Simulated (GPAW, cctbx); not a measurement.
## What do these deviations say about the bonding?

Be3Cu2W3Au, P-62m (no. 189), a = 5.7320 Å, b = 5.7320 Å, c = 4.0806 Å, α = 90.00°, β = 90.00°, γ = 120.00°.

```
atom  mult.       x       y    z
 Au1      1       0       0    0
  W1      3  0.5189       0    0
 Cu1      2     2/3     1/3  1/2
 Be1      3  0.7615  0.7615  1/2
```

The start was made by putting kin elements into a known structure type; the compound need not exist, or be stable, in this form.

Absolute values of the static structure factors of the conventional cell from DFT (PBE, GPAW) against free spherical atoms, in electrons:

```csv
hkl,d (Å),free atoms,crystal
100,4.964,17.20,17.35
001,4.081,217.03,216.83
101,3.152,28.27,27.83
110,2.866,57.23,56.71
200,2.482,225.22,224.66
111,2.345,51.85,51.56
201,2.121,264.44,263.51
002,2.040,290.15,289.31
102,1.887,13.97,13.95
210,1.876,34.67,34.54
```

**Question.** Which way does charge move, and which reflections show it best?

Project each element's phase sum on the total phase. At low angle |F| should rise if density moves to atoms that scatter in phase and fall if it moves to atoms that scatter against it.

| hkl | Au in phase | W in phase | Cu in phase | Be in phase | change (e) | (%) |
| --- | --- | --- | --- | --- | --- | --- |
| 100 | -1.0 | +1.0 | +1.0 | -1.1 | +0.14 | +0.8 |
| 001 | +1.0 | +3.0 | -2.0 | -3.0 | -0.20 | -0.1 |
| 101 | +1.0 | -1.0 | +1.0 | -1.1 | -0.44 | -1.6 |
| 110 | +0.9 | -0.7 | +1.8 | -1.6 | -0.52 | -0.9 |
| 200 | +1.0 | +2.9 | -1.0 | -1.0 | -0.56 | -0.2 |
| 111 | -0.8 | +1.1 | +1.6 | +0.5 | -0.29 | -0.6 |
| 201 | +1.0 | +2.9 | +1.0 | +1.0 | -0.93 | -0.4 |
| 002 | +1.0 | +3.0 | +2.0 | +3.0 | -0.85 | -0.3 |

Low-angle reflections that set elements apart and change by more than 0.05 e: 100, 001, 101, 110, 200 and 111. The real-space density gives Voronoi charges Au +0.28, W +0.09, Cu +0.03, Be -0.20 e. The signs that these charges predict hold for 001, 101, 110 and 200 and fail for 100 and 111, so the simple rule can't give the direction here. The reflections see the density near the nuclei and the atoms' change of size and shape; Voronoi cells count what crosses the midplanes.

Measured cost of the runs behind these results (Be3Cu2W3Au), on shared hosts:

| program | run | level | atoms | k-mesh | cutoff | hardware | wall time |
| --- | --- | --- | --- | --- | --- | --- | --- |
| GPAW | relaxation | PBE | 9 | 6×4×4 | 570 eV | 4 MPI ranks of AMD EPYC 7B13 (Zen 3) | 5.2 min |
| GPAW | SCF and density | PBE | 9 | 6×5×5 | 450 eV | 4 MPI ranks of AMD EPYC 7B13 (Zen 3) | 23 s |
| cctbx | structure factors | – | – | – | – | 1 thread of AMD EPYC 7B13 (Zen 3) | 0.31 s |

Each time is that of one step. Some steps read the files of earlier runs, which need not all be listed here.

[Outputs are excerpts: Python notices, other lines and further rows are left out; steps that failed or that the build refused (PBEsol, TPSS) are not shown.]

[Logs are printed without paths, hosts, clocks, repeated set-up lines and the standing remarks that a program may print on its own settings, such as how far it seeks lower states.]
